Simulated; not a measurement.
## How settings change the result for Σ7 (111) twist boundary in Au (42 atoms)

One fixed geometry of Σ7 (111) twist boundary in Au (42 atoms) is solved on a ladder of settings. A setting counts as converged where the r.m.s. difference of forces stays under 1 % of the r.m.s. force.

Program: an electronic-structure code. Level of theory: Kohn-Sham DFT, PBE, PAW (set soft_2), plane waves. Results are calculated unless marked as measured.

## Step 1: Set-up

The cell holds 42 atoms: 42 Au. Cell: a = 7.629 Å, b = 7.629 Å, c = 14.291 Å, α = 90.0°, β = 90.0°, γ = 60.0°. It derives from Au (fcc). Fcc Au (a = 4.078 Å); two grains turned against each other by 81.79 deg about [111]; 1 x 1 coincidence cells, 1 lattice periods a grain, two boundaries a cell, upper grain shifted by [0.341, 0.386] of the boundary cell and opened by 0.3 Å, one atom of each pair nearer than 2.163 Å removed; annealed from 300 K for 3 ps and minimised with a classical potential (one cell length free). Regions: lower grain, 21 atoms (21 Au); upper grain, 21 atoms (21 Au).

Before any run, some limits are plain. The host structure and its lattice constant were typed by rule, without a check against the phase diagram. The levels lack spin–orbit coupling, which is large for the heavy elements here.

## Step 2: Plane-wave single point

This run is the reference for what follows, at a cutoff of 420 eV.

Contents of input.yaml:

```yaml
crystal:
  lattice:
    - [7.62924, 0.0, 0.0]
    - [3.81462, 6.60712, 0.0]
    - [0.0, 0.0, 14.29084]
  atoms:
    - { symbol: Au, position: [0.54258, 0.28187, 0.00857] }
    - { symbol: Au, position: [0.72948, 0.04408, 0.17639] }
    - { symbol: Au, position: [0.11915, 0.56265, 0.00966] }
    - { symbol: Au, position: [0.1576, 0.75688, 0.17427] }
    - { symbol: Au, position: [0.25972, 0.12744, 0.0147] }
    - { symbol: Au, position: [0.30627, 0.32666, 0.17422] }
    - { symbol: Au, position: [0.35207, 0.51693, 0.34071] }
    - { symbol: Au, position: [0.49602, 0.08051, 0.34045] }
    - { symbol: Au, position: [0.68456, 0.84972, 0.00957] }
    - { symbol: Au, position: [0.83073, 0.43237, 0.01176] }
    - { symbol: Au, position: [0.87533, 0.61585, 0.17643] }
    - { symbol: Au, position: [0.91758, 0.80949, 0.34206] }
    - { symbol: Au, position: [0.95662, 0.0053, 0.01201] }
    - { symbol: Au, position: [0.01522, 0.18781, 0.17512] }
    - { symbol: Au, position: [0.07658, 0.37346, 0.33681] }
    - { symbol: Au, position: [0.39063, 0.70846, 0.00879] }
    - { symbol: Au, position: [0.44624, 0.89656, 0.17591] }
    - { symbol: Au, position: [0.58739, 0.47343, 0.1735] }
    - { symbol: Au, position: [0.63791, 0.66206, 0.34112] }
    - { symbol: Au, position: [0.77352, 0.24612, 0.33895] }
    - { symbol: Au, position: [0.19711, 0.9464, 0.33655] }
    - { symbol: Au, position: [0.40731, 0.25787, 0.50979] }
    - { symbol: Au, position: [0.85041, 0.09226, 0.5113] }
    - { symbol: Au, position: [0.60434, 0.2943, 0.67385] }
    - { symbol: Au, position: [0.28081, 0.96492, 0.51344] }
    - { symbol: Au, position: [0.0338, 0.15058, 0.67512] }
    - { symbol: Au, position: [0.79269, 0.33309, 0.83824] }
    - { symbol: Au, position: [0.69978, 0.82145, 0.50953] }
    - { symbol: Au, position: [0.4637, 0.01173, 0.67602] }
    - { symbol: Au, position: [0.21793, 0.21094, 0.83555] }
    - { symbol: Au, position: [0.13075, 0.67632, 0.50912] }
    - { symbol: Au, position: [0.89159, 0.86495, 0.67674] }
    - { symbol: Au, position: [0.65522, 0.05652, 0.84168] }
    - { symbol: Au, position: [0.55785, 0.5289, 0.50818] }
    - { symbol: Au, position: [0.32196, 0.72253, 0.67382] }
    - { symbol: Au, position: [0.09388, 0.906, 0.83848] }
    - { symbol: Au, position: [0.74526, 0.5815, 0.67598] }
    - { symbol: Au, position: [0.51258, 0.77574, 0.84058] }
    - { symbol: Au, position: [0.97429, 0.39197, 0.51369] }
    - { symbol: Au, position: [0.17357, 0.44182, 0.67434] }
    - { symbol: Au, position: [0.92987, 0.62992, 0.84146] }
    - { symbol: Au, position: [0.36506, 0.48866, 0.84067] }
kpoints:
  mp_grid: { grid: [3, 3, 1] }
hamiltonian:
  xc: pbe
scf:
  occupations: { method: cold, width: 0.15 }
output:
  forces: true
  stress: true
  populations: true
  dos:
    method: { smearing: { sigma: 0.1 } }
    de: 0.1
    projected:
      site_lists:
        Au: [Au]
        lower_grain: [0, 1, 2, 3, 4, 5, 6, 7, 8, 9, 10, 11, 12, 13, 14, 15, 16, 17, 18, 19, 20]
        upper_grain: [21, 22, 23, 24, 25, 26, 27, 28, 29, 30, 31, 32, 33, 34, 35, 36, 37, 38, 39, 40, 41]
  eigenvalues: true
  write_density: true
  write_potential: true
  volumetric_format: npy
```

Run with:

```sh
$ dft run input.yaml --threads 4 --pin off --max-ram 8192MiB --backend cpu --events-out ev --progress --plain --runs-dir out
```

Numbers of over 12 decimals in the logs are rounded to 6 here.

What it wrote:

```text
Engine: dft, aarch64-unknown-linux-gnu
Pseudopotentials: kind: paw
Pseudopotential: Au, paw, valence charge 19, recommended cutoff 420 eV (normal), Au.paw
[... 5 lines on functional and potentials left out ...]
Crystal: 42 atoms, lattice volume = 720.363 Å³
Basis set: ecut = 420 eV, 14093 PW (Γ), exchange–correlation on 108×108×192 points (8 copies of the dense FFT grid, shifted against one another)
Bands: 479, of which v1, the nominal top of the filled ones, is band 399 counted from 1 (398 counted from 0)
Symmetry: 1 space group operations
Space group: P1 (ITA 1), of the structure as read, at distance tolerance 9.0e-5 Å
k-points: 5 of 9 (time reversal used)
[... 3 lines on functional and potentials left out ...]
Initial density: superposition of atomic densities (neutral atoms: chi_scale 0, normalization atom), corrected by the library's trained network
Initial wavefunctions: pseudopotential atomic-orbital guess
Functional: x = pbe(κ = 0.804, μ = 0.219515), c = pbe(β = 0.066725)
SCF iter   1: F=—  HF=-552268.805333 eV  |F-HF|=—  |Δ(HF+E_count)|=         —  Δρ=2.39e-3  dr2=2.57e-2  ethr=1.77e-3  ⟨swp⟩=4.8  Hψ=7083  notcnv=0  defer=170
preconditioner: auto → Kerker (q_TF=auto, 2.775 Å⁻¹)  [metal: Δε(μ)=0.008 eV  Ē_g=10.414 eV  σ=0.150 eV  W_gap=0.03  n_scr=258 (ndim 8)  ℏωp=29.7 eV  f_vac=0.000  D(μ)=22.97/eV (n_scr^D=160)]
SCF iter   2: F=—  HF=-552268.840070 eV  |F-HF|=—  |Δ(HF+E_count)|=   3.47e-2  S|Δr|=    0.00e0  Δρ=1.36e-3  dr2=7.96e-3  ethr=3.22e-6  ⟨swp⟩=2.0  Hψ=3915  notcnv=0  defer=173
SCF iter   3: F=—  HF=-552268.843497 eV  |F-HF|=—  |Δ(HF+E_count)|=   3.43e-3  S|Δr|=    0.00e0  Δρ=2.36e-4  dr2=6.56e-4  ethr=9.98e-7  ⟨swp⟩=2.0  Hψ=3214  notcnv=0  defer=173
SCF iter   4: F=—  HF=-552268.843469 eV  |F-HF|=—  |Δ(HF+E_count)|=   2.83e-5  S|Δr|=    0.00e0  Δρ=7.96e-5  dr2=6.34e-5  ethr=8.22e-8  ⟨swp⟩=2.0  Hψ=3209  notcnv=0  defer=173
SCF iter   5: F=—  HF=-552268.843578 eV  |F-HF|=—  |Δ(HF+E_count)|=   1.09e-4  S|Δr|=    0.00e0  Δρ=1.85e-5  dr2=7.83e-6  ethr=7.94e-9  ⟨swp⟩=2.0  Hψ=3206  notcnv=0  defer=173
SCF iter   6: F=—  HF=-552268.843577 eV  |F-HF|=—  |Δ(HF+E_count)|=   7.06e-7  S|Δr|=    0.00e0  Δρ=5.88e-6  dr2=5.15e-7  ethr=9.81e-10  ⟨swp⟩=2.0  Hψ=3206  notcnv=0  defer=173
SCF iter   7: F=-552268.843577 eV  HF=-552268.843577 eV  |F-HF|=3.64e-8  |Δ(HF+E_count)|=   3.36e-8  S|Δr|=    0.00e0  Δρ=2.30e-6  dr2=5.81e-8  ethr=1.25e-11  ⟨swp⟩=14.6  Hψ=17632  notcnv=0
SCF 1 converged in 7 iterations: F = -552268.843577 eV  dr2 = 5.81e-8
  greatest PAW one-centre occupation: 1.000 electrons in one spin orbital (limit 2), on the Au atom at site 17 (counted from 0), in its partial waves of l = 0
SCF converged after 7 iterations
Stability not checked: this state was not tested for a lower state beside it, because cold or Methfessel-Paxton smearing, or corrected tetrahedra, fill the levels in a way that the test cannot read (fill_not_monotonic; see scf.lower_state_search)
Free energy (F): -552268.843577 eV
Harris-Foulkes:  -552268.843577 eV  (|F-HF|=3.64e-8)
Internal energy: -552268.716244 eV  (E = F + TS)
E sigma→0 (E₀):  -552268.801133 eV
Entropy (-TS):   -0.127332 eV (-3.032 meV/atom)
Fermi energy:    20.536863 eV
--- Per-component energies (eV) ---
  E_band       = -8814.017974
  E_kinetic    = 25423.685086
  E_local      = -72378.068319  (includes V_loc(G=0)·N_el)
  E_nonlocal   = 3116.639856
  E_hartree    = 30891.033982
  E_xc         = -9586.755693
  E_vxc        = -11574.390652  (∫ρ·V_xc dr)
  E_paw        = -407682.309440  (= ΣΔE_a)
  E_vpaw       = -15183.990960  (= ΣTr[D̂ρ^β])
  E_aug_tail   = 0.061297  (compensation charges beyond the density's cutoff)
  E_ewald      = -122053.003013
  E_smearing   = -0.127332  (= −TS)
  E_closure    = -0.000000  (closes the sum)
  Σ components = -552268.843577   (vs F -552268.843577, Δ=0.00e0)
--- Forces (eV/Å), atoms counted from 1 ---
  atom   1  Au    -0.02556069    -0.04850845     0.04534428
  atom   2  Au    -0.00697735    -0.02528803    -0.05350000
  atom   3  Au    -0.06277529    -0.01483546     0.09679464
  atom   4  Au     0.01996310    -0.02548176     0.02212400
  atom   5  Au    -0.03988463     0.01762266     0.29560701
  atom   6  Au     0.01130842     0.04224738     0.04732032
  atom   7  Au    -0.01087148    -0.00129691     0.08635269
  atom   8  Au    -0.06536901     0.05838948    -0.14823290
  atom   9  Au    -0.01767852     0.01699029    -0.08333302
  atom  10  Au     0.05719998    -0.06930047     0.21898591
  atom  11  Au    -0.02011221     0.02377478    -0.07333583
  atom  12  Au     0.04535134    -0.00976953    -0.04009214
  atom  13  Au     0.06746213     0.02893757     0.20103859
  atom  14  Au    -0.02018689    -0.01510177     0.00154476
[...]
atom  41  Au     0.01909997    -0.07937749    -0.09855489
  atom  42  Au    -0.01743053    -0.01731003     0.08392826
  max |Σ_I F_I| component: 2.72e-6 eV/Å
--- Stress (GPa, compression-positive) ---
        8.869515       0.000033       0.000119
        0.000033       8.879671      -0.000132
        0.000119      -0.000132      10.988309
  P = ⅓ Tr σ = 9.5792 GPa (95.792 kbar)
--- Band table (eV; the first three rows and the last of 5) ---
  k-point 0: bands = ["-85.0105", "-85.0105", "-85.0061", "-85.0060", [... 463 levels ...], "30.3429", "30.4658", "30.4663", "30.6674", "30.6707", "30.7910", "30.8272", "30.8527", "30.8693", "31.0898", "31.1369", "31.1410"]
[...]
--- Löwdin populations: 42 sites ---
  site symbol       q [e]
     0     Au     18.8336
     1     Au     18.8319
     2     Au     18.8375
[...]
41     Au     18.8381
  spilling = 0.008647 (of n_electrons = 798.000000)
```

Elapsed: 2.4 min, on 4 threads of Arm Neoverse V2, shared host; peak memory 4.8 GiB.

Reading the cycles: dr2 is the Hartree energy of the density residual (eV), the measure of convergence; HF is the Harris–Foulkes estimate of the energy, which meets the free energy F at convergence.

The program notes that it cut back its work space to fit the memory limit.

Numbers from this run:

```
free energy                             : -552268.8436 eV
free energy per atom                    : -13149.2582 eV/atom
SCF cycles                              : 7
pressure                                : 9.579 GPa
r.m.s. force component                  : 0.08912 eV/Å
longest force                           : 0.2992 eV/Å
Fermi energy                            : 20.54 eV
levels partly filled by over 2 per cent : 12
spilling of the projection              : 0.008647
```

The r.m.s. force component of 0.089 eV/Å and the pressure of 9.6 GPa set the scale for the differences below.

## Step 3: Functional r2SCAN (500 eV)

The meta-GGA r2SCAN uses the kinetic energy density as well as the density and its gradient. Besides, the cutoff goes from 420 to 500 eV.

This step: Kohn-Sham DFT, r2SCAN, PAW (set soft_2), plane waves.

Changes to input.yaml since step 2:

```diff
@@ -10,3 +10,3 @@
 hamiltonian:
-  xc: pbe
+  xc: r2scan
 scf:
@@ -26,4 +26 @@
   eigenvalues: true
-  write_density: true
-  write_potential: true
-  volumetric_format: npy
```

What it wrote:

```text
[...]
Crystal: 42 atoms, lattice volume = 720.363 Å³
Basis set: ecut = 500 eV, 18221 PW (Γ), exchange–correlation on 240×240×432 points (64 copies of the dense FFT grid, shifted against one another)
Bands: 479, of which v1, the nominal top of the filled ones, is band 399 counted from 1 (398 counted from 0)
Symmetry: 1 space group operations
[...]
k-points: 5 of 9 (time reversal used)
[...]
SCF iter   1: F=—  HF=-552865.434465 eV  |F-HF|=—  |Δ(HF+E_count)|=         —  Δρ=1.45e-2  dr2=1.54e0  dr2_τ=1.47e-1  ethr=1.77e-3  ⟨swp⟩=5.0  Hψ=7283  notcnv=0  defer=198
[...]
SCF iter   8: F=—  HF=-552865.148198 eV  |F-HF|=—  |Δ(HF+E_count)|=   6.96e-7  S|Δr|=    0.00e0  Δρ=5.20e-6  dr2=2.88e-7  dr2_τ=7.42e-9  ethr=1.86e-10  ⟨swp⟩=2.0  Hψ=3210  notcnv=0  defer=225
SCF iter   9: F=-552865.148198 eV  HF=-552865.148198 eV  |F-HF|=7.57e-9  |Δ(HF+E_count)|=   4.91e-8  S|Δr|=    0.00e0  Δρ=7.45e-7  dr2=1.34e-8  dr2_τ=8.05e-10  ethr=1.25e-11  ⟨swp⟩=10.8  Hψ=11376  notcnv=0
SCF 1 converged in 9 iterations: F = -552865.148198 eV  dr2 = 1.34e-8
[...]
SCF converged after 9 iterations
[...]
Free energy (F): -552865.148198 eV
[...]
Internal energy: -552865.019632 eV  (E = F + TS)
E sigma→0 (E₀):  -552865.105343 eV
Entropy (-TS):   -0.128566 eV (-3.061 meV/atom)
Fermi energy:    20.400579 eV
[...]
Σ components = -552865.148198   (vs F -552865.148198, Δ=0.00e0)
--- Forces (eV/Å), atoms counted from 1 ---
  atom   1  Au    -0.02515211    -0.05045820     0.04398692
  atom   2  Au    -0.00718074    -0.02727821    -0.05872068
  atom   3  Au    -0.06086188    -0.01413103     0.09746188
  atom   4  Au     0.02308234    -0.02533210     0.02537739
[...]
atom  42  Au    -0.01768823    -0.01455597     0.09638502
  max |Σ_I F_I| component: 1.74e-6 eV/Å
--- Stress (GPa, compression-positive) ---
        5.018933       0.000034       0.000110
        0.000034       5.032400       0.003010
        0.000110       0.003010       7.272952
  P = ⅓ Tr σ = 5.7748 GPa (57.748 kbar)
--- Band table (eV; the first three rows and the last of 5) ---
[...]
--- Löwdin populations: 42 sites ---
  site symbol       q [e]
     0     Au     18.8473
     1     Au     18.8471
     2     Au     18.8522
[...]
41     Au     18.8529
  spilling = 0.007880 (of n_electrons = 798.000000)
```

Run time: 4 min. Hardware: 4 threads; peak memory 5.4 GiB.

Forces differ from the reference by 5.0 meV/Å r.m.s., 5.6 % of their size; the pressure by -3.8 GPa. It took 4 min and 9 cycles; the reference's time can't be set against it, since the two runs asked for unlike analyses.

## Step 4: Own harder PAW set (617 eV)

The potentials are swapped, which tests an error that a higher cutoff doesn't remove. Both sets freeze the same number of core electrons. Besides, the cutoff goes from 420 to 617 eV.

This step: Kohn-Sham DFT, PBE, PAW (dft set), plane waves.

Changes to input.yaml since step 3:

```diff
@@ -10,3 +10,4 @@
 hamiltonian:
-  xc: r2scan
+  xc: pbe
+  pseudopotentials: { kind: paw, source: dft }
 scf:
@@ -16,5 +17,5 @@
   stress: true
-  populations: true
+  populations: intrinsic
   dos:
-    method: { smearing: { sigma: 0.1 } }
+    method: { smearing: { sigma: 0.15 } }
     de: 0.1
```

What it wrote:

```text
[...]
Crystal: 42 atoms, lattice volume = 720.363 Å³
Basis set: ecut = 617 eV, 25113 PW (Γ), exchange–correlation on 128×128×240 points (8 copies of the dense FFT grid, shifted against one another)
Bands: 479, of which v1, the nominal top of the filled ones, is band 399 counted from 1 (398 counted from 0)
Symmetry: 1 space group operations
[...]
k-points: 5 of 9 (time reversal used)
[...]
SCF iter   1: F=—  HF=-553603.537866 eV  |F-HF|=—  |Δ(HF+E_count)|=         —  Δρ=6.74e-2  dr2=3.40e1  ethr=3.10e-3  ⟨swp⟩=4.4  Hψ=6919  notcnv=0  defer=56
[...]
SCF iter   9: F=—  HF=-553593.202860 eV  |F-HF|=—  |Δ(HF+E_count)|=   1.15e-7  S|Δr|=    0.00e0  Δρ=4.42e-6  dr2=2.03e-7  ethr=2.11e-10  ⟨swp⟩=2.0  Hψ=3224  notcnv=0  defer=331
SCF iter  10: F=-553593.202860 eV  HF=-553593.202860 eV  |F-HF|=1.64e-8  |Δ(HF+E_count)|=   4.83e-8  S|Δr|=    0.00e0  Δρ=1.57e-6  dr2=2.69e-8  ethr=1.25e-11  ⟨swp⟩=10.0  Hψ=11098  notcnv=0
SCF 1 converged in 10 iterations: F = -553593.202860 eV  dr2 = 2.69e-8
[...]
SCF converged after 10 iterations
[...]
Free energy (F): -553593.202860 eV
[...]
Internal energy: -553593.075502 eV  (E = F + TS)
E sigma→0 (E₀):  -553593.160407 eV
Entropy (-TS):   -0.127358 eV (-3.032 meV/atom)
Fermi energy:    20.623840 eV
[...]
Σ components = -553593.202860   (vs F -553593.202860, Δ=0.00e0)
--- Forces (eV/Å), atoms counted from 1 ---
  atom   1  Au    -0.02563165    -0.04858992     0.04510581
  atom   2  Au    -0.00696693    -0.02537331    -0.05352886
  atom   3  Au    -0.06281975    -0.01482395     0.09661456
  atom   4  Au     0.02005543    -0.02552669     0.02215700
[...]
atom  42  Au    -0.01739469    -0.01733736     0.08429828
  max |Σ_I F_I| component: 3.51e-7 eV/Å
--- Stress (GPa, compression-positive) ---
        8.931676       0.000034       0.000120
        0.000034       8.941781      -0.000160
        0.000120      -0.000160      11.059150
  P = ⅓ Tr σ = 9.6442 GPa (96.442 kbar)
--- Band table (eV; the first three rows and the last of 5) ---
[...]
--- intrinsic populations: 42 sites ---
  site symbol       q [e]
     0     Au     18.9961
     1     Au     18.9874
     2     Au     19.0018
[...]
41     Au     19.0022
  spilling = 0.000278 (of n_electrons = 798.000000)
```

It took 4.5 min on 4 threads; peak memory 4.3 GiB.

Keys that differ from the reference: hamiltonian.pseudopotentials.kind = "paw" and hamiltonian.pseudopotentials.source = "dft".

Forces differ from the reference by 0.18 meV/Å r.m.s., 0.20 % of their size; the pressure by +0.065 GPa. It took 4.5 min and 10 cycles; the reference's time can't be set against it, since the two runs asked for unlike analyses.

## Step 5: Cutoff 200 eV

The basis is cut, and this run measures the price in accuracy. It goes from 420 to 200 eV.

This step: Kohn-Sham DFT, PBE, PAW (set soft_2), plane waves.

Changes to input.yaml since step 4:

```diff
@@ -11,3 +11,2 @@
   xc: pbe
-  pseudopotentials: { kind: paw, source: dft }
 scf:
@@ -17,5 +16,5 @@
   stress: true
-  populations: intrinsic
+  populations: true
   dos:
-    method: { smearing: { sigma: 0.15 } }
+    method: { smearing: { sigma: 0.08 } }
     de: 0.1
@@ -27 +26,3 @@
   eigenvalues: true
+basis:
+  ecutwfc: "200 eV"
```

What it wrote:

```text
Warning: basis.ecutwfc = 200 eV is below the records' recommended 420 eV, and the density's cutoff is lower with it unless basis.ecutrho_ratio is high enough to keep the records' density cutoff: compare with a run at a higher cutoff
[...]
Crystal: 42 atoms, lattice volume = 720.363 Å³
Basis set: ecut = 200 eV, 4659 PW (Γ), exchange–correlation on 72×72×144 points (8 copies of the dense FFT grid, shifted against one another)
Bands: 479, of which v1, the nominal top of the filled ones, is band 399 counted from 1 (398 counted from 0)
Symmetry: 1 space group operations
[...]
k-points: 5 of 9 (time reversal used)
[...]
SCF iter   1: F=—  HF=-551898.501751 eV  |F-HF|=—  |Δ(HF+E_count)|=         —  Δρ=1.39e-1  dr2=7.60e1  ethr=1.77e-3  ⟨swp⟩=5.0  Hψ=6899  notcnv=0  defer=80
[...]
SCF iter   9: F=-551863.411023 eV  HF=-551863.411023 eV  |F-HF|=2.29e-8  |Δ(HF+E_count)|=   1.05e-8  S|Δr|=    0.00e0  Δρ=1.42e-6  dr2=3.44e-8  ethr=1.25e-11  ⟨swp⟩=9.0  Hψ=10252  notcnv=0
SCF 1 converged in 9 iterations: F = -551863.411023 eV  dr2 = 3.44e-8
[...]
SCF converged after 9 iterations
[...]
Free energy (F): -551863.411023 eV
[...]
Internal energy: -551863.288180 eV  (E = F + TS)
E sigma→0 (E₀):  -551863.370075 eV
Entropy (-TS):   -0.122843 eV (-2.925 meV/atom)
Fermi energy:    20.695200 eV
[...]
--- Forces (eV/Å), atoms counted from 1 ---
  atom   1  Au    -0.07031543    -0.03623220    -0.58804027
  atom   2  Au     0.02311402     0.00665038    -0.09246366
  atom   3  Au    -0.01555212    -0.08750394    -0.66562498
  atom   4  Au    -0.00499570     0.00360445     0.04029113
  atom   5  Au    -0.03567733    -0.50238155    -0.42729214
  atom   6  Au     0.02404603     0.02268058     0.10159643
  atom   7  Au    -0.00174247     0.00400368     0.15797640
  atom   8  Au    -0.14206414    -0.02064866     0.49235526
  atom   9  Au    -0.01005383     0.02605540    -0.13526170
  atom  10  Au     0.20695850     0.08853404    -0.43531546
  atom  11  Au    -0.01138126     0.02495330    -0.11560756
  atom  12  Au     0.02438454    -0.06575694     0.32199307
  atom  13  Au    -0.12069092     0.24644453    -0.34435286
  atom  14  Au    -0.02141902    -0.01168526    -0.00240637
[...]
atom  41  Au     0.03585580    -0.07188257     0.28678023
  atom  42  Au    -0.01008441    -0.02607056     0.13500434
  max |Σ_I F_I| component: 3.96e-5 eV/Å
--- Stress (GPa, compression-positive) ---
       14.218881       0.000005       0.000244
        0.000005      14.216644      -0.033991
        0.000244      -0.033991      15.646760
  P = ⅓ Tr σ = 14.6941 GPa (146.941 kbar)
--- Band table (eV; the first three rows and the last of 5) ---
[...]
--- Löwdin populations: 42 sites ---
  site symbol       q [e]
     0     Au     18.8733
     1     Au     18.8670
     2     Au     18.8787
[...]
41     Au     18.8734
  spilling = 0.006723 (of n_electrons = 798.000000)
```

Wall time 60 s (4 threads); peak memory 2.8 GiB; 3.9 min of CPU time.

The program notes that the cutoff lies under the one recommended for these potentials.

Forces differ from the reference by 307 meV/Å r.m.s., 345 % of their size, far over a tolerance of 1 %; the energy by +9653 meV/atom and the pressure by +5.1 GPa. The setting is coarser than the default on purpose.

[end of part 1 of 2]

[Logs are printed without paths, hosts, clocks, repeated set-up lines and the standing remarks that a program may print on its own settings, such as how far it seeks lower states.]

[Hosts, paths, dates, database ids (printed as entryN), source tags and the programs' standing remarks are cut or masked in the printed files.]
